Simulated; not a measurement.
# 2H-WTe2 bilayer (2H stacking) in a perpendicular field

Aim: how the 2H-WTe2 bilayer (2H stacking) screens a field along its normal, and what the field does to its bands. A positive field points along +c.

Program: an electronic-structure code. Level of theory: plane-wave DFT, PBE-D3(BJ), built-in PAW. Results are calculated unless marked as measured.

Report form: the programs' logs are mostly left out.

## (1) Set-up

The cell holds 6 atoms: 4 Te and 2 W. Its edges and angles: a = 3.550 Å, b = 3.550 Å, c = 53.567 Å, α = 90.0°, β = 90.0°, γ = 120.0°. Regions: layer 1: 2H-WTe2, 3 atoms (2 Te and 1 W); layer 2: 2H-WTe2, 3 atoms (2 Te and 1 W). Vacuum lies along c.

## (2) Relaxation

The starting cell is a guess, so the in-plane lattice and the atoms are relaxed first, with the slab cut off from its images along the normal.

input.yaml reads:

```yaml
crystal:
  lattice:
    - [3.55, 0.0, 0.0]
    - [-1.775, 3.0743901834, 0.0]
    - [0.0, 0.0, 53.5672636854]
  atoms:
    - { symbol: Te, position: [0.3333333333, 0.6666666667, 0.3948306959] }
    - { symbol: W, position: [0.0, 0.0, 0.4320141506] }
    - { symbol: Te, position: [0.3333333333, 0.6666666667, 0.4691976053] }
    - { symbol: Te, position: [0.0, 0.0, 0.5308023947] }
    - { symbol: W, position: [0.3333333333, 0.6666666667, 0.5679858494] }
    - { symbol: Te, position: [0.0, 0.0, 0.6051693041] }
  periodic: [true, true, false]
kpoints:
  mp_grid: { grid: [12, 12, 1] }
hamiltonian:
  xc: pbe
  dispersion: d3bj
scf:
  occupations: { method: fermi_dirac, width: 0.05 }
  convergence: { dr2_threshold: 1.0e-09 }
relax:
  f_tol: 0.004
  max_steps: 90
  cell: {}
output:
  write_potential: true
  write_density: true
  volumetric_format: npy
```

Run with:

```
$ dft run input.yaml --threads 4 --pin off --max-ram 8192MiB --backend cpu --events-out ev --progress --plain --runs-dir out
```

Elapsed: 2.8 min, on 4 threads of Intel Xeon at 2.50GHz (Skylake/Cascade Lake), shared host; peak memory 1.4 GiB.

The steps of the relaxation:

| step | energy less that of the first step (eV) | largest force component (eV/Å) | volume (Å³) |
| --- | --- | --- | --- |
| 1 | 0.0000 | 2.1063 | 584.64 |
| 2 | -0.8148 | 0.3454 | 574.43 |
| 3 | -0.8682 | 0.0945 | 566.80 |
| 4 | -0.8721 | 0.0060 | 569.64 |
| 5 | -0.8721 | 0.0072 | 569.70 |
| 6 | -0.8721 | 0.0006 | 569.83 |
| 7* | -0.8713 | 0.0007 | 569.83 |

Relaxation steps marked * repeat the geometry before them on a plane-wave basis chosen anew for their cell, so energy and pressure can jump there.

The run keeps the 12 symmetry operations that it works with, so distortions that break them were not tested.

| cell as run | before | after | change |
| --- | --- | --- | --- |
| a (Å) | 3.550 | 3.505 | -1.3 % |
| b (Å) | 3.550 | 3.505 | -1.3 % |

The atoms that moved most (Å, along periodic axes as changes of fractional coordinates times the final cell, across vacuum about the mean position):

| atom | dx | dy | dz | length |
| --- | --- | --- | --- | --- |
| Te6 | 0.000 | 0.000 | -0.376 | 0.376 |
| Te1 | 0.000 | 0.000 | 0.376 | 0.376 |
| W5 | 0.000 | 0.000 | -0.208 | 0.208 |
| W2 | 0.000 | 0.000 | 0.208 | 0.208 |
| Te3 | 0.000 | 0.000 | 0.042 | 0.042 |
| Te4 | 0.000 | 0.000 | -0.042 | 0.042 |

Final coordinates:

```xyz
6
Lattice="3.5048 0.0000 0.0000 -1.7524 3.0352 0.0000 0.0000 0.0000 53.5673" Properties=species:S:1:pos:R:3
Te    0.0000    2.0235   21.5256
W     0.0000    0.0000   23.3498
Te    0.0000    2.0235   25.1755
Te    0.0000    0.0000   28.3918
W     0.0000    2.0235   30.2175
Te    0.0000    0.0000   32.0417
```

The lattice constant a goes from 3.550 to 3.505 Å.

## (3) Single point, field 0, start network

A sawtooth potential applies the field, turning back in the middle of the vacuum. With the dipole correction the typed value is the field outside the slab. The induced dipole is small, so the SCF threshold is tight.

The cell differs from the one that the last finished run ended in (c 53.567 → 28.516 Å).

input.yaml reads:

```yaml
crystal:
  lattice:
    - [3.5047552867, 0.0, 0.0]
    - [-1.7523776434, 3.0352071124, 0.0]
    - [0.0, 0.0, 28.5161422004]
  atoms:
    - { symbol: Te, position: [0.3333333333, 0.6666666667, 0.315610714] }
    - { symbol: W, position: [0.0, 0.0, 0.3795821436] }
    - { symbol: Te, position: [0.3333333333, 0.6666666667, 0.4436052779] }
    - { symbol: Te, position: [0.0, 0.0, 0.5563947221] }
    - { symbol: W, position: [0.3333333333, 0.6666666667, 0.6204178564] }
    - { symbol: Te, position: [0.0, 0.0, 0.684389286] }
kpoints:
  mp_grid: { grid: [18, 18, 1] }
  band_path:
    path: [[0, 0, 0], [0.5, 0, 0], [0.33333333, 0.33333333, 0], [0, 0, 0]]
    npoints: 16
hamiltonian:
  xc: pbe
  dispersion: d3bj
scf:
  occupations: { method: fermi_dirac, width: 0.02585 }
  convergence: { dr2_threshold: 1.0e-10 }
efield:
  axis: 3
  dipole_correction: true
  ramp_position: 0.97
  ramp_width: 0.06
  amplitude: 0
output:
  dos: { projected: true, e_range: [-6, 5] }
  write_potential: true
  write_density: true
  volumetric_format: npy
  elf: true
```

The job ended after 55 s (4 threads; peak memory 1.1 GiB).

Numbers from this step:

- gap on the k-mesh: 0.9900 eV
- dipole along the normal: -2.41e-7 e·Å
- gap along the path: 0.9705 eV
- smallest direct gap along the path: 1.143 eV
- ionisation energy, upper face: 4.575 eV
- electron affinity, upper face: 3.605 eV
- gap, the smaller of path and mesh: 0.9705 eV

Running mean over a fixed 2.5 Å (it still follows the layers) of the planar mean; the ramp of the sawtooth is left out. The electron's electrostatic potential energy less the Fermi level by z:

| z (Å) | electron's electrostatic potential energy less the Fermi level (eV) |
| --- | --- |
| 3.5 | 4.10 |
| 4.0 | 4.10 |
| 4.5 | 4.09 |
| 5.0 | 4.09 |
| 5.5 | 4.08 |
| 6.0 | 4.02 |
| 6.5 | 3.79 |
| 7.0 | 2.89 |
| 7.5 | 1.43 |
| 8.0 | 0.434 |
| 8.5 | -1.22 |
| 9.0 | -3.10 |
| 9.5 | -5.45 |
| 10.0 | -7.38 |
| 10.5 | -8.67 |
| 11.0 | -8.85 |
| 11.5 | -7.88 |
| 12.0 | -6.08 |
| 12.5 | -3.80 |
| 13.0 | -1.84 |
| 13.5 | -0.369 |
| 14.0 | -0.445 |
| 14.5 | -0.467 |
| 15.0 | -0.332 |
| 15.5 | -1.79 |
| 16.0 | -3.72 |
| 16.5 | -6.02 |
| 17.0 | -7.83 |
| 17.5 | -8.83 |
| 18.0 | -8.69 |
| 18.5 | -7.44 |
| 19.0 | -5.52 |
| 19.5 | -3.16 |
| 20.0 | -1.28 |
| 20.5 | 0.398 |
| 21.0 | 1.39 |
| 21.5 | 2.84 |
| 22.0 | 3.78 |
| 22.5 | 4.02 |
| 23.0 | 4.08 |
| 23.5 | 4.09 |
| 24.0 | 4.09 |
| 24.5 | 4.10 |
| 25.0 | 4.10 |

The density of states has structure finer than the step of the table below, so its rows give means over 0.25 eV, whole bins alone (the curve runs from -6 to 2.49 eV). Peaks (eV: height): -3.990: 11.8, -2.530: 12.7, -2.420: 11.5, -1.290: 11.9, 1.420: 14.3, 1.470: 12.8, 1.550: 15.4.

Density of states against energy, zero at the Fermi level of the run, which the smearing sets inside the gap; means over each step:

| energy (eV) | density of states (states/eV a cell) |
| --- | --- |
| -5.75 | 3.63 |
| -5.50 | 5.24 |
| -5.25 | 4.46 |
| -5.00 | 3.63 |
| -4.75 | 1.90 |
| -4.50 | 5.70 |
| -4.25 | 4.49 |
| -4.00 | 5.97 |
| -3.75 | 3.54 |
| -3.50 | 5.27 |
| -3.25 | 4.61 |
| -3.00 | 5.04 |
| -2.75 | 3.53 |
| -2.50 | 7.54 |
| -2.25 | 7.73 |
| -2.00 | 7.43 |
| -1.75 | 5.89 |
| -1.50 | 3.93 |
| -1.25 | 5.92 |
| -1.00 | 7.12 |
| -0.75 | 2.39 |
| -0.50 | 0.550 |
| -0.25 | 0 |
| 0.00 | 0 |
| 0.25 | 0 |
| 0.50 | 0.594 |
| 0.75 | 2.71 |
| 1.00 | 4.57 |
| 1.25 | 7.02 |
| 1.50 | 10.5 |
| 1.75 | 6.75 |
| 2.00 | 5.50 |
| 2.25 | 4.91 |

Projected DOS per atom over height of the atomic layer and energy from the Fermi level. Layers: Te W Te Te W Te from below.

Ten even steps from '_' (0.00 states/eV) to '@' (3.27 states/eV), each cell a mean:
```
..--::::--..
..==....==..
::@@....@@::
..**....**..
__::____::__
____________
____________
____________
__--....--__
::++....++::
..--....--..
::==::::==::
--==----==--
..::....::..
::--::::--::
::::::::::::
::::::::::::
::::::::::::
............
::........::
::::----::::
....::::....
```
Columns: height of the atomic layer (Å) from 9 to 19.5 (not evenly spaced); rows upwards: energy from the Fermi level (eV) from -5.96 to 2.41.

Electronic bands along the path, in eV, zero at the Fermi level of the run, which the smearing sets inside the gap:

| point | band 43 | band 44 | band 45 | band 46 | band 47 | band 48 | band 49 | band 50 |
| --- | --- | --- | --- | --- | --- | --- | --- | --- |
| Γ | -1.37 | -1.37 | -1.34 | -0.50 | 2.55 | 2.55 | 2.66 | 2.66 |
| halfway | -1.66 | -1.61 | -1.55 | -1.43 | 0.94 | 1.26 | 1.62 | 1.83 |
| M | -1.63 | -1.57 | -1.10 | -0.90 | 1.29 | 1.32 | 1.47 | 1.69 |
| halfway | -2.55 | -2.36 | -0.98 | -0.77 | 1.12 | 1.18 | 1.62 | 1.82 |
| K | -2.51 | -2.51 | -0.68 | -0.48 | 0.66 | 0.66 | 1.08 | 1.75 |
| halfway | -1.71 | -1.60 | -1.21 | -1.11 | 0.58 | 0.99 | 1.40 | 1.54 |
| Γ | -1.37 | -1.37 | -1.34 | -0.50 | 2.55 | 2.55 | 2.66 | 2.66 |

Electrostatic potential energy in the ca plane at fractional y = 0.667, with atoms of Te and W within 0.2 Å of it. With pseudopotentials it is smooth inside the atoms' cores, unlike the true potential.

Ten even steps from '0' (-17 eV) to '9' (19 eV), each cell a mean:
```
77777777777777766665555432355556666654224555
77777777777777766666665422355666666654113566
77777777777777766654455433455445666654334554
77777777777777766520014555542001466665555420
77777777777777765227731456521683156666665200
77777777777777665159980466515998146666665100
77777777777777665149960466513997046666665100
77777777777777766312302555530231256666655300
77777777777777766542235544454223566665445543
```
Columns run along c (16.0 Å, from fractional 0.07 to 0.63 of the cell; values clipped at the 3rd and 97th percentile), rows up along a (3.5 Å). Atoms in or near the plane, at fractional coordinates: Te at (0.32, 0.33), Te at (0.44, 0.33), W at (0.62, 0.33).

Valence density in the ca plane at fractional y = 0.667, with atoms of Te and W within 0.2 Å of it. It is the smooth field of the valence electrons, not physical close to the nuclei.

Ten steps, logarithmic in the rise over the least value, from '0' (0 e/Å³) to '9' (15 e/Å³), each cell a mean:
```
00000000000000000011122223222111100112332221
00000000000000000011111233221111000112332221
00000000000000000112222222222221100012222222
00000000000000001234432222223443210011222234
00000000000000001357863211235786321001112357
00000000000000002379984211237998421000112477
00000000000000002369974211236897421000112467
00000000000000001245643221234564311001122346
00000000000000000122322222222332110011222223
```
Columns run along c (16.0 Å, from fractional 0.07 to 0.63 of the cell), rows up along a (3.5 Å). Atoms in or near the plane, at fractional coordinates: Te at (0.32, 0.33), Te at (0.44, 0.33), W at (0.62, 0.33).

ELF in the ca plane at fractional y = 0.667, with atoms of Te and W within 0.2 Å of it. It is the smooth field of the valence electrons, not physical close to the nuclei.

Values, 5 rows by 16 columns, each cell a mean:
```
0.00 0.00 0.00 0.00 0.00 0.04 0.19 0.34 0.21 0.21 0.32 0.23 0.14 0.61 0.51 0.43
0.00 0.00 0.00 0.00 0.03 0.25 0.51 0.49 0.34 0.25 0.49 0.48 0.19 0.51 0.54 0.34
0.00 0.00 0.00 0.01 0.16 0.70 0.59 0.22 0.42 0.34 0.31 0.40 0.42 0.15 0.34 0.48
0.00 0.00 0.00 0.01 0.21 0.76 0.52 0.10 0.38 0.32 0.22 0.30 0.47 0.09 0.26 0.49
0.00 0.00 0.00 0.00 0.07 0.46 0.65 0.47 0.42 0.31 0.50 0.55 0.28 0.37 0.51 0.35
```
Columns run along c (16.0 Å, from fractional 0.07 to 0.63 of the cell), rows up along a (3.5 Å). Atoms in or near the plane, at fractional coordinates: Te at (0.32, 0.33), Te at (0.44, 0.33), W at (0.62, 0.33).

The gap is 0.97 eV, with the valence edge 4.58 eV and the conduction edge 3.60 eV under the upper vacuum level. Spin-orbit coupling, left out in this run, matters for the bands of elements this heavy.

## (4) Atoms held, field 0.1 V/Å

input.yaml: that of step 3 with these lines changed.

```diff
@@ -26,7 +26,6 @@
   dipole_correction: true
-  ramp_position: 0.97
-  ramp_width: 0.06
-  amplitude: 0
+  ramp_position: 0.9677
+  ramp_width: 0.0645
+  amplitude: 0.1
 output:
-  dos: { projected: true, e_range: [-6, 5] }
   write_potential: true
@@ -34,2 +33 @@
   volumetric_format: npy
-  elf: true
```

Wall time 55 s (4 threads); peak memory 1.1 GiB; 3.5 min of CPU time.

The dipole is 0.0742 e·Å, and the gap 0.964 eV.

## (5) Atoms held, field -0.1 V/Å

input.yaml: that of step 4 with these lines changed.

```diff
@@ -28,3 +28,3 @@
   ramp_width: 0.0645
-  amplitude: 0.1
+  amplitude: -0.1
 output:
```

Elapsed: 55 s, on 4 threads; peak memory 1.1 GiB.

The dipole is -0.0742 e·Å, and the gap 0.964 eV.

## (6) Atoms held, field 0.2 V/Å

input.yaml: that of step 5 with these lines changed.

```diff
@@ -28,3 +28,3 @@
   ramp_width: 0.0645
-  amplitude: -0.1
+  amplitude: 0.2
 output:
```

The job ended after 61 s (4 threads; peak memory 1.1 GiB; 3.8 min of CPU time).

The dipole is 0.148 e·Å, and the gap 0.947 eV.

## (7) Atoms held, field 0.3 V/Å

input.yaml: that of step 6 with these lines changed.

```diff
@@ -26,5 +26,5 @@
   dipole_correction: true
-  ramp_position: 0.9677
-  ramp_width: 0.0645
-  amplitude: 0.2
+  ramp_position: 0.9652
+  ramp_width: 0.0696
+  amplitude: 0.3
 output:
```

Run time: 62 s. Hardware: 4 threads; peak memory 1.1 GiB.

The dipole is 0.223 e·Å, and the gap 0.921 eV.

## (8) Response, atoms held

This step: plane-wave DFT, PBE-D3(BJ), built-in PAW; response to a field along the normal, atoms held.

The dipoles give the slope, and the difference of two potentials shows where the field is screened.

This step gave:

* equivalent conductor thickness p/(ε₀AE): 12.62 Å
* distance between the outer atoms: 10.52 Å

Dipole of the cell against applied field:

| applied field (V/Å) | dipole of the cell (e·Å) |
| --- | --- |
| -0.100 | -0.0742 |
| 0.000 | -2.4e-7 |
| 0.100 | 0.0742 |
| 0.200 | 0.148 |
| 0.300 | 0.223 |

Local field over the applied field, running mean. From the potentials at -0.1 and 0.1 V/Å; running mean over 2.8 Å. The local field over applied field by z:

z (Å), local field over applied field and a bar:
```
      4.5      0.995 ##############################
      5.0      0.988 ##############################
      5.5      0.968 #############################
      6.0      0.923 ############################
      6.5      0.832 #########################
      7.0      0.696 #####################
      7.5      0.539 ################
      8.0      0.379 ###########
      8.5      0.230 ######
      9.0      0.118 ###
      9.5      0.061 #
     10.0      0.040 
     10.5      0.030 
     11.0      0.028 
     11.5      0.034 
     12.0      0.044 
     12.5      0.067 #
     13.0      0.109 ###
     13.5      0.148 ####
     14.0      0.168 ####
     14.5      0.169 ####
     15.0      0.149 ####
     15.5      0.110 ###
     16.0      0.069 #
     16.5      0.044 
     17.0      0.034 
     17.5      0.028 
     18.0      0.030 
     18.5      0.039 
     19.0      0.060 #
     19.5      0.115 ###
     20.0      0.225 ######
     20.5      0.374 ###########
     21.0      0.534 ################
     21.5      0.691 #####################
     22.0      0.829 #########################
     22.5      0.920 ############################
     23.0      0.967 #############################
     23.5      0.987 ##############################
     24.0      0.995 ##############################
```

Electrons, planar mean, per unit field. The induced electron density by z:

| z (Å) | induced electron density (e/Å³ per V/Å) |
| --- | --- |
| 5 | 4.7e-5 |
| 6 | 3.3e-4 |
| 7 | 0.00181 |
| 8 | 0.00292 |
| 9 | 6.9e-4 |
| 10 | -4.7e-4 |
| 11 | 2.9e-4 |
| 12 | -8.6e-5 |
| 13 | -7.0e-4 |
| 14 | -7.9e-4 |
| 15 | 0.00114 |
| 16 | 3.8e-4 |
| 17 | -3.4e-4 |
| 18 | 2.2e-4 |
| 19 | -3.1e-4 |
| 20 | -8.5e-4 |
| 21 | -0.00317 |
| 22 | -8.4e-4 |
| 23 | -1.3e-4 |
| 24 | -1.7e-5 |

The smaller of the gaps on the path and on the k-mesh, counted as 0 under 0.03 eV. The gap by applied field:

| applied field (V/Å) | gap (eV) |
| --- | --- |
| -0.100 | 0.964 |
| 0.000 | 0.971 |
| 0.100 | 0.964 |
| 0.200 | 0.947 |
| 0.300 | 0.921 |

By hand: between -0.1 and 0.1 V/Å the dipole changes by 0.1484 e·Å, a slope of 0.7419 e·Å²/V. A perfect conductor of thickness t has p = ε₀AEt, so t = 180.95 × 0.7419 / 10.638 = 12.62 Å (e/ε₀ = 180.95 V·Å, A in Å²).

The induced dipole is that of a conductor 12.62 Å thick.

## (9) Results

| Quantity | Value |
| --- | --- |
| gap without field | 0.971 eV |
| ionisation energy, upper face | 4.58 eV |
| electron affinity, upper face | 3.60 eV |
| equivalent conductor thickness, atoms held | 12.6 Å |

The induced dipole equals that of a perfect conductor 12.62 Å thick, while the outer atoms lie 10.52 Å apart; an out-of-plane ε follows only once a thickness t is chosen, by 1 − 1/ε = 12.62 Å / t. The gap goes from 0.97 eV to 0.92 eV at 0.3 V/Å. Semilocal functionals give gaps that are too small, and excitons are not included. Spin-orbit coupling is left out, which matters for the bands of elements this heavy.

[Logs are printed without paths, hosts, clocks, repeated set-up lines and the standing remarks that a program may print on its own settings, such as how far it seeks lower states.]

[Hosts, paths, dates, database ids (printed as entryN), source tags and the programs' standing remarks are cut or masked in the printed files.]

[Maps of the electrostatic potential energy from the program leave out the sawtooth potential of an applied field or a dipole correction, so their vacuum need not be flat; planar profiles and work functions include it.]

[The density of states shown here was stored with 400 of the rows of the run's finer table, so its peaks can read low, often by over a quarter, or be missed, and its means over a window can be off by a tenth or more.]
